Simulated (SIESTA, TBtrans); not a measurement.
# Green-function transport: benzoquinonedithiolate between adatoms on two Pt(111) faces, 3 x 3 cell, part 2 of 3

Aim: how much does the transmission of benzoquinonedithiolate between adatoms on two Pt(111) faces, 3 x 3 cell hang on the level of theory, and what does each level cost? The current runs along the third cell vector; the first and last atoms are layers of the leads.

SIESTA 5.4.2 and TBtrans 5.4.2; PBE, numerical atomic orbitals (DZP), PseudoDojo norm-conserving files converted to PSML; other levels are named step by step (the session's first sound run).

So far. Step 2 (The electrode): SIESTA lists orbital radii in bohr. The longest on the lead's atoms, 6.39 bohr, is 3.38 Å, so two such orbitals overlap up to 6.77 Å; the nearest atoms of layers two apart are 9.31 Å apart. The projectors of the pseudopotentials let the Hamiltonian reach a little farther than the overlap.

### 3. The junction at zero bias, case PBE, DZP

This step: PBE, numerical atomic orbitals (DZP), PseudoDojo norm-conserving files converted to PSML; periodic run of the junction (SIESTA 5.4.2).

The junction runs as a periodic cell, and its Hamiltonian is saved for the transmission.

DEV.fdf

```
SystemLabel DEV
NumberOfAtoms 86
NumberOfSpecies 5
%block ChemicalSpeciesLabel
  1 78 Pt
  2 16 S
  3 1 H
  4 6 C
  5 8 O
%endblock ChemicalSpeciesLabel
LatticeConstant 1.0 Ang
%block LatticeVectors
  8.421642 0.000000 0.000000
  4.210821 7.293356 0.000000
  0.000000 0.000000 30.261497
%endblock LatticeVectors
AtomicCoordinatesFormat Ang
%block AtomicCoordinatesAndAtomicSpecies
  0.000000 0.000000 1.146040 1
  1.403607 2.431119 1.146040 1
  2.807214 4.862237 1.146040 1
  2.807214 0.000000 1.146040 1
  4.210821 2.431119 1.146040 1
  5.614428 4.862237 1.146040 1
  5.614428 0.000000 1.146040 1
  7.018035 2.431119 1.146040 1
  8.421642 4.862237 1.146040 1
  1.403607 0.810373 3.438121 1
  2.807214 3.241491 3.438121 1
  4.210821 5.672610 3.438121 1
  4.210821 0.810373 3.438121 1
  5.614428 3.241491 3.438121 1
  7.018035 5.672610 3.438121 1
  7.018035 0.810373 3.438121 1
  8.421642 3.241491 3.438121 1
  9.825249 5.672610 3.438121 1
  2.807214 1.620746 5.730201 1
  4.210821 4.051864 5.730201 1
  5.614428 6.482983 5.730201 1
  5.614428 1.620746 5.730201 1
  7.018035 4.051864 5.730201 1
  8.421642 6.482983 5.730201 1
  8.421642 1.620746 5.730201 1
  9.825249 4.051864 5.730201 1
  11.228856 6.482983 5.730201 1
  4.210821 2.431119 7.793074 1
  3.253422 1.878339 9.866783 2
  5.596554 3.231186 10.908431 3
  3.817071 2.203771 11.472617 4
  4.957046 2.861956 11.702358 4
  1.924325 1.110964 12.470519 5
  2.978819 1.719793 12.608424 4
  5.442831 3.142433 13.068911 4
  6.497325 3.751262 13.206817 5
  3.464604 2.000271 13.974977 4
  4.604578 2.658457 14.204718 4
  2.825096 1.631042 14.768904 3
  5.168224 2.983892 15.810553 2
  4.210821 2.431119 17.884262 1
  1.403607 0.810373 19.947134 1
  2.807214 3.241491 19.947134 1
  4.210821 5.672610 19.947134 1
  4.210821 0.810373 19.947134 1
  5.614428 3.241491 19.947134 1
  7.018035 5.672610 19.947134 1
  7.018035 0.810373 19.947134 1
  8.421642 3.241491 19.947134 1
  9.825249 5.672610 19.947134 1
  2.807214 1.620746 22.239215 1
  4.210821 4.051864 22.239215 1
  5.614428 6.482983 22.239215 1
  5.614428 1.620746 22.239215 1
  7.018035 4.051864 22.239215 1
  8.421642 6.482983 22.239215 1
  8.421642 1.620746 22.239215 1
  9.825249 4.051864 22.239215 1
  11.228856 6.482983 22.239215 1
  0.000000 0.000000 24.531295 1
  1.403607 2.431119 24.531295 1
  2.807214 4.862237 24.531295 1
  2.807214 0.000000 24.531295 1
  4.210821 2.431119 24.531295 1
  5.614428 4.862237 24.531295 1
  5.614428 0.000000 24.531295 1
  7.018035 2.431119 24.531295 1
  8.421642 4.862237 24.531295 1
  1.403607 0.810373 26.823376 1
  2.807214 3.241491 26.823376 1
  4.210821 5.672610 26.823376 1
  4.210821 0.810373 26.823376 1
  5.614428 3.241491 26.823376 1
  7.018035 5.672610 26.823376 1
  7.018035 0.810373 26.823376 1
  8.421642 3.241491 26.823376 1
  9.825249 5.672610 26.823376 1
  2.807214 1.620746 29.115456 1
  4.210821 4.051864 29.115456 1
  5.614428 6.482983 29.115456 1
  5.614428 1.620746 29.115456 1
  7.018035 4.051864 29.115456 1
  8.421642 6.482983 29.115456 1
  8.421642 1.620746 29.115456 1
  9.825249 4.051864 29.115456 1
  11.228856 6.482983 29.115456 1
%endblock AtomicCoordinatesAndAtomicSpecies
XC.Functional GGA
XC.Authors PBE
PAO.BasisSize DZP
PAO.EnergyShift 0.01 Ry
PAO.SplitNorm 0.15
Mesh.Cutoff 300 Ry
ElectronicTemperature 300 K
Spin non-polarized
MaxSCFIterations 200
SCF.MustConverge true
SCF.DM.Tolerance 0.0001
SCF.H.Tolerance 0.001 eV
SCF.Mixer.Method Pulay
SCF.Mixer.Weight 0.05
SCF.Mixer.History 10
WriteMullikenPop 1
%block kgrid.MonkhorstPack
  4 0 0 0.0
  0 4 0 0.0
  0 0 2 0.0
%endblock kgrid.MonkhorstPack
%block TS.Elecs
  Left
  Right
%endblock TS.Elecs
%block TS.Elec.Left
  HS ELEC.TSHS
  chemical-potential Left
  semi-inf-direction -A3
  electrode-position 1
  bulk false
  Eta 0.0001 eV
  Out-of-core true
  tbt.Out-of-core false
%endblock TS.Elec.Left
%block TS.Elec.Right
  HS ELEC.TSHS
  chemical-potential Right
  semi-inf-direction +A3
  electrode-position end -1
  bulk false
  Eta 0.0001 eV
  Out-of-core true
  tbt.Out-of-core false
%endblock TS.Elec.Right
%block TS.ChemPots
  Left
  Right
%endblock TS.ChemPots
%block TS.ChemPot.Left
  mu V/2
  contour.eq
    begin
      C-Left
      T-Left
    end
%endblock TS.ChemPot.Left
%block TS.Contour.C-Left
  part circle
  from -120.0 eV + V/2 to -10 kT + V/2
  points 40
  method g-legendre
%endblock TS.Contour.C-Left
%block TS.Contour.T-Left
  part tail
  from prev to inf
  points 10
  method g-fermi
%endblock TS.Contour.T-Left
%block TS.ChemPot.Right
  mu -V/2
  contour.eq
    begin
      C-Right
      T-Right
    end
%endblock TS.ChemPot.Right
%block TS.Contour.C-Right
  part circle
  from -120.0 eV - V/2 to -10 kT - V/2
  points 40
  method g-legendre
%endblock TS.Contour.C-Right
%block TS.Contour.T-Right
  part tail
  from prev to inf
  points 10
  method g-fermi
%endblock TS.Contour.T-Right
TS.Elecs.Neglect.Principal true
TS.Contours.Eq.Pole 2.5 eV
%block TS.Contours.nEq
  neq
%endblock TS.Contours.nEq
%block TS.Contour.nEq.neq
  part line
  from -|V|/2 - 5 kT to |V|/2 + 5 kT
  delta 0.02 eV
  method mid-rule
%endblock TS.Contour.nEq.neq
SaveElectrostaticPotential true
DM.UseSaveDM true
SolutionMethod diagon
TS.HS.Save true
```

Command:

```console
OMP_NUM_THREADS=1 mpirun -n 4 siesta DEV.fdf > dzp.scf0.out
```

Output:

```text
[set-up: chosen lines alone; mixer, timer, moment and ruler lines and repeats of a warning are left out throughout]
                           *  WELCOME TO SIESTA  *
reinit: Reading from file DEV.fdf
reinit: System Label: DEV
Semicore shell(s) with  8 electrons included in the valence for Pt
# WARNING: This information might be incomplete!
siesta: System type = bulk
initatomlists: Number of atoms, orbitals, and projectors:     86  1546  2488
redata: Spin configuration                          = none
redata: Mesh Cutoff                                 =   300.0000 Ry
redata: Max. number of SCF Iter                     =      200
Total number of electrons:  1382.000000
siesta: k-grid: Number of k-points = 23
Attempting to read DM from file... Failed...
InitMesh: MESH = 80 x 80 x 320 = 2048000
InitMesh: Mesh cutoff (required, used) =   300.000   309.045 Ry
[...]
iscf     Eharris(eV)        E_KS(eV)     FreeEng(eV)     dDmax    Ef(eV) dHmax(eV)
   scf:    1  -259844.958104  -263528.741372  -263528.993179  1.847392  0.253042132.226920
   scf:    2  -208177.401105  -249103.091602  -249103.208042  2.223680 -1.325706378.078867
   scf:    3  -257433.817874  -264595.858589  -264596.148199  1.938691 -1.056985 91.619346
   scf:    4  -264194.679481  -265070.212868  -265070.456545  0.282940 -1.672153 35.053243
   scf:    5  -265347.436099  -265288.862864  -265289.169351  0.178690 -2.011977 11.805740
   scf:    6  -264938.413848  -265192.294667  -265192.607518  0.137573 -2.394060 37.371299
   scf:    7  -265219.737173  -265285.026954  -265285.357129  0.177311 -2.836439 26.848262
   scf:    8  -265371.798593  -265359.519580  -265359.856014  0.204361 -2.897995  5.984337
   scf:    9  -265110.326140  -265285.590539  -265285.921883  0.705473 -3.383409 35.924944
   scf:   10  -265375.900803  -265363.975715  -265364.313048  0.692890 -3.288117  9.510392
   scf:   11  -265371.736383  -265371.186570  -265371.528885  0.071481 -3.390205  5.403815
   scf:   12  -265375.530447  -265374.091253  -265374.429152  0.082070 -3.355409  2.984647
   scf:   13  -265375.170556  -265374.931390  -265375.271089  0.053411 -3.348239  1.103815
   scf:   14  -265375.157332  -265375.146255  -265375.485606  0.008098 -3.361809  1.119374
   scf:   15  -265375.418719  -265375.310600  -265375.651562  0.011769 -3.363662  0.417915
   scf:   16  -265375.355130  -265375.340114  -265375.682352  0.006921 -3.375729  0.433182
   scf:   17  -265375.355433  -265375.349252  -265375.691811  0.002301 -3.371599  0.284041
   scf:   18  -265375.346284  -265375.348846  -265375.691569  0.000593 -3.372560  0.288938
   scf:   19  -265375.351952  -265375.351015  -265375.693944  0.000714 -3.371036  0.277883
   scf:   20  -265375.357362  -265375.355622  -265375.699086  0.002692 -3.366345  0.081853
   scf:   21  -265375.357000  -265375.356406  -265375.700321  0.001089 -3.366097  0.050921
   scf:   22  -265375.357172  -265375.356875  -265375.701247  0.000960 -3.366379  0.041512
   scf:   23  -265375.357063  -265375.356976  -265375.701528  0.000389 -3.366896  0.032929
   scf:   24  -265375.357088  -265375.357067  -265375.701955  0.000740 -3.367765  0.016648
   scf:   25  -265375.356887  -265375.357004  -265375.702158  0.000653 -3.368723  0.014987
   scf:   26  -265375.356903  -265375.356955  -265375.702208  0.000246 -3.368995  0.011176
   scf:   27  -265375.356838  -265375.356898  -265375.702248  0.000253 -3.369356  0.007216
   scf:   28  -265375.356827  -265375.356865  -265375.702274  0.000173 -3.369591  0.003822
   scf:   29  -265375.356833  -265375.356851  -265375.702273  0.000041 -3.369743  0.006508
   scf:   30  -265375.356824  -265375.356840  -265375.702277  0.000049 -3.369748  0.004080
   scf:   31  -265375.356849  -265375.356845  -265375.702280  0.000036 -3.369794  0.003597
   scf:   32  -265375.356818  -265375.356831  -265375.702280  0.000039 -3.369893  0.003248
   scf:   33  -265375.356834  -265375.356833  -265375.702280  0.000003 -3.369888  0.003266
   scf:   34  -265375.356830  -265375.356831  -265375.702280  0.000004 -3.369888  0.003268
   scf:   35  -265375.356814  -265375.356822  -265375.702280  0.000018 -3.369927  0.002882
   scf:   36  -265375.356815  -265375.356819  -265375.702280  0.000015 -3.369969  0.002969
   scf:   37  -265375.356821  -265375.356820  -265375.702282  0.000048 -3.370179  0.002762
   scf:   38  -265375.356794  -265375.356807  -265375.702284  0.000069 -3.370629  0.002204
   scf:   39  -265375.356813  -265375.356810  -265375.702285  0.000030 -3.370748  0.001787
   scf:   40  -265375.356830  -265375.356820  -265375.702286  0.000040 -3.370853  0.000948
SCF Convergence by DM+H criterion
max |DM_out - DM_in|         :     0.0000399951
max |H_out - H_in|      (eV) :     0.0009483615
SCF cycle converged after 40 iterations
[...]
siesta: E_KS(eV) =          -265375.3568
[...]
Max    1.647968    constrained
[...]
[... cut ...]
[...]
siesta: Final energy (eV):
siesta:  Band Struct. =  -45325.068392
siesta:       Kinetic =   76444.808000
siesta:       Hartree =  837555.439376
siesta:         Edftu =       0.000000
siesta:       Eso     =       0.000000
siesta:    Ext. field =       0.000000
siesta:         Exch. =  -45612.688352
siesta:         Corr. =   -2954.175395
siesta:     Bulk bias =       0.000000
siesta:   Exch.-corr. =  -48566.863747
siesta:  Ion-electron =-1761808.660340
siesta:       Ion-ion =  630999.919891
siesta:       Ekinion =       0.000000
siesta: D3 dispersion =       0.000000
siesta:         Total = -265375.356820
siesta:         Fermi =      -3.370853
[...]
WARNING: BASIS_ENTHALPY and BASIS_HARRIS_ENTHALPY files are deprecated. They will be removed in future releases.
[...]
dhscf: Vacuum level (max, mean) =    2.520822    2.053663 eV
[...]
Job completed
Job completed
```

The job ended after 62 min (4 MPI ranks of Arm Neoverse V1, shared host; peak memory 1.9 GiB).

Numbers from this step:

```
free energy  : -265375.7023 eV
Fermi energy : -3.371 eV
orbitals     : 1546
```

This run is periodic; the leads' self-energies come in only at the next step. The largest force on an atom between the electrode layers is 2.1 eV/Å, so this geometry lies well off its minimum at this level.

### 4. T(E) at 0 V, case PBE, DZP

This step: PBE, numerical atomic orbitals (DZP), PseudoDojo norm-conserving files converted to PSML; Hamiltonian of the periodic cell between leads' self-energies (TBtrans 5.4.2).

T(E) comes from the Green function of the saved Hamiltonian with both leads attached, energy by energy.

TBT.fdf

```
TS.Voltage 0 eV
TBT.HS DEV.TSHS
%block TBT.k
  4 0 0 0.0
  0 4 0 0.0
  0 0 1 0.0
%endblock TBT.k
%block TBT.Contour.line
  from -1.02 eV to 1.02 eV
  delta 0.04 eV
  method mid-rule
%endblock TBT.Contour.line
TBT.T.Bulk true
TBT.DOS.Gf true
TBT.T.Eig 3
TBT.Elecs.Eta 0.0001 eV
%include DEV.fdf
```

Command:

```console
OMP_NUM_THREADS=1 mpirun -n 4 tbtrans TBT.fdf > dzp.tbt0.out
```

Output:

```text
[set-up: chosen lines alone; mixer, timer, moment and ruler lines and repeats of a warning are left out throughout]
                           *  WELCOME TO TBtrans  *
reinit: Reading from file TBT.fdf
reinit: System Label: DEV
tbt: Number of transport k-points = 10
tbt: Electronic temperature (reference)             =  300.0000 K
tbt: No applied bias
tbt:           >> Electrodes <<
tbt: >> Left
tbt:   Chemical shift                               =    0.000000 eV
tbt:   Electronic temperature                       =  300.000000 K
tbt:   Electrode self-energy imaginary Eta          =  0.1000E-03 eV
tbt: >> Right
tbt:   Chemical shift                               =    0.000000 eV
tbt:   Electronic temperature                       =  300.000000 K
tbt:   Electrode self-energy imaginary Eta          =  0.1000E-03 eV
ts:              >> TBtrans contour <<
 Left principal cell is perfect!
 Right principal cell is perfect!
Region (32): [A]-device
  [ 28 -- 59 ]
  [ 1 -- 27 ]
  [ 28 -- 34 ]
  [ 60 -- 86 ]
  [ 41 -- 59 ]
Region (3): [TRI] device region
tbt: [memory] sum of electrode and sparse: 61.674 MB
tbt: Estimated file size of DEV.TBT.nc: 3.034 MB
[...]
Currents (ensure entire Fermi function window):
Left -> Right, V [V] / I [A]:  0.00000     V /  0.00000     A
Left -> Right, V [V] / P [W]:  0.00000     V /  0.00000     W
```

It took 29 min on 4 MPI ranks; peak memory 0.7 GiB.

This step gave:

- transmission at the Fermi level: 0.1276
- open channels of the lead: 16.23
- conductance: 0.1285 G₀

One spin. Table of transmission by energy, zero at the Fermi level:

energy (eV), transmission and a bar:
```
   -1.000       1.01 ################
   -0.920       1.02 ################
   -0.800       1.87 ##############################
   -0.720       1.48 ########################
   -0.600       1.07 #################
   -0.520       1.14 ##################
   -0.480       1.25 ####################
   -0.440       1.20 ###################
   -0.320       0.55 #########
   -0.240       0.23 ####
   -0.160       0.14 ##
   -0.040       0.12 ##
    0.000       0.13 ##
    0.040       0.13 ##
    0.160       0.14 ##
    0.240       0.12 ##
    0.320       0.04 #
    0.440       0.00 
    0.520       0.01 
    0.600       0.01 
    0.720       0.00 
    0.800       0.00 
    0.920       0.01 
    1.000       0.01
```

At the mean Fermi level; k in fractions of b1, b2. Transmission by k:

| k1 | k2 | weight | t |
| --- | --- | --- | --- |
| -0.25 | -1.10e-17 | 0.125 | 0.08276 |
| 0 | 0 | 0.0625 | 0.1271 |
| 0.5 | 2.20e-17 | 0.0625 | 0.1225 |
| -0.25 | 0.25 | 0.125 | 0.07726 |
| 0 | 0.25 | 0.125 | 0.08275 |
| 0.25 | 0.25 | 0.125 | 0.1098 |
| 0.5 | 0.25 | 0.125 | 0.2166 |
| -0.25 | 0.5 | 0.125 | 0.2166 |
| 0 | 0.5 | 0.0625 | 0.1225 |
| 0.5 | 0.5 | 0.0625 | 0.09771 |

One spin. The open channels of the lead by energy, zero at the Fermi level:

energy (eV), open channels of the lead and a bar from the least value:
```
   -1.000       16.8 ##########################
   -0.920       15.7 #######################
   -0.800       14.6 #####################
   -0.720       13.9 ###################
   -0.600       14.6 #####################
   -0.520       13.9 ###################
   -0.440       16.8 ##########################
   -0.320       17.2 ###########################
   -0.240       17.6 ############################
   -0.160       18.5 ##############################
   -0.040       16.6 ##########################
    0.000       16.2 #########################
    0.040       13.2 ##################
    0.160       11.1 ############
    0.240        9.2 ########
    0.320        7.7 ####
    0.440        9.0 ########
    0.520        7.7 ####
    0.600        6.9 ###
    0.720        6.2 #
    0.800        5.8 
    0.920        5.8 
    1.000        5.8
```

The eigenchannel transmission by energy, zero at the Fermi level:

| energy (eV) | channel 1 | channel 2 | channel 3 |
| --- | --- | --- | --- |
| -1.000 | 0.753 | 0.253 | 1.7e-4 |
| -0.920 | 0.816 | 0.203 | 0.00138 |
| -0.880 | 0.857 | 0.168 | 0.00777 |
| -0.800 | 0.964 | 0.792 | 0.118 |
| -0.720 | 0.907 | 0.544 | 0.0278 |
| -0.640 | 0.722 | 0.487 | 0.0189 |
| -0.600 | 0.636 | 0.418 | 0.0151 |
| -0.520 | 0.797 | 0.328 | 0.00993 |
| -0.440 | 0.916 | 0.268 | 0.0129 |
| -0.360 | 0.653 | 0.210 | 0.0156 |
| -0.320 | 0.376 | 0.158 | 0.0195 |
| -0.240 | 0.155 | 0.0520 | 0.0211 |
| -0.160 | 0.113 | 0.0204 | 0.0108 |
| -0.120 | 0.0964 | 0.0169 | 0.00877 |
| -0.040 | 0.100 | 0.0130 | 0.00657 |
| 0.000 | 0.111 | 0.0122 | 0.00408 |
| 0.040 | 0.116 | 0.0129 | 0.00317 |
| 0.120 | 0.140 | 0.00858 | 0.00121 |
| 0.160 | 0.134 | 0.00749 | 8.7e-4 |
| 0.240 | 0.117 | 0.00597 | 5.2e-4 |
| 0.320 | 0.0359 | 0.00433 | 2.2e-4 |
| 0.360 | 0.0111 | 0.00335 | 1.7e-4 |
| 0.440 | 0.00281 | 5.1e-4 | 9.9e-5 |
| 0.520 | 0.00530 | 1.7e-4 | 7.2e-5 |
| 0.600 | 0.0125 | 8.3e-4 | 6.4e-5 |
| 0.640 | 0.00263 | 0.00111 | 5.9e-5 |
| 0.720 | 0.00209 | 9.9e-4 | 3.6e-5 |
| 0.800 | 0.00328 | 7.8e-4 | 2.4e-5 |
| 0.880 | 0.00521 | 6.6e-4 | 1.9e-5 |
| 0.920 | 0.00659 | 6.1e-4 | 1.7e-5 |
| 1.000 | 0.0108 | 5.3e-4 | 1.4e-5 |

The conductance is 0.128 G0. The largest eigenchannels at the Fermi level pass 0.11, 0.012 and 0.0041 (means over the transverse mesh). By hand: With G0 = 2e²/h = 77.48 µS, G = 0.128 × 77.48 µS = 9.95 µS, a resistance of 100 kΩ a cell.

[end of part 2 of 3]

[Logs are printed without paths, hosts, clocks, repeated set-up lines and the standing remarks that a program may print on its own settings, such as how far it seeks lower states.]

[Hosts, paths, dates, database ids (printed as entryN), source tags and the programs' standing remarks are cut or masked in the printed files.]

[The hand estimate by Mott's formula is printed only where it lies within 25 % of the full integral.]
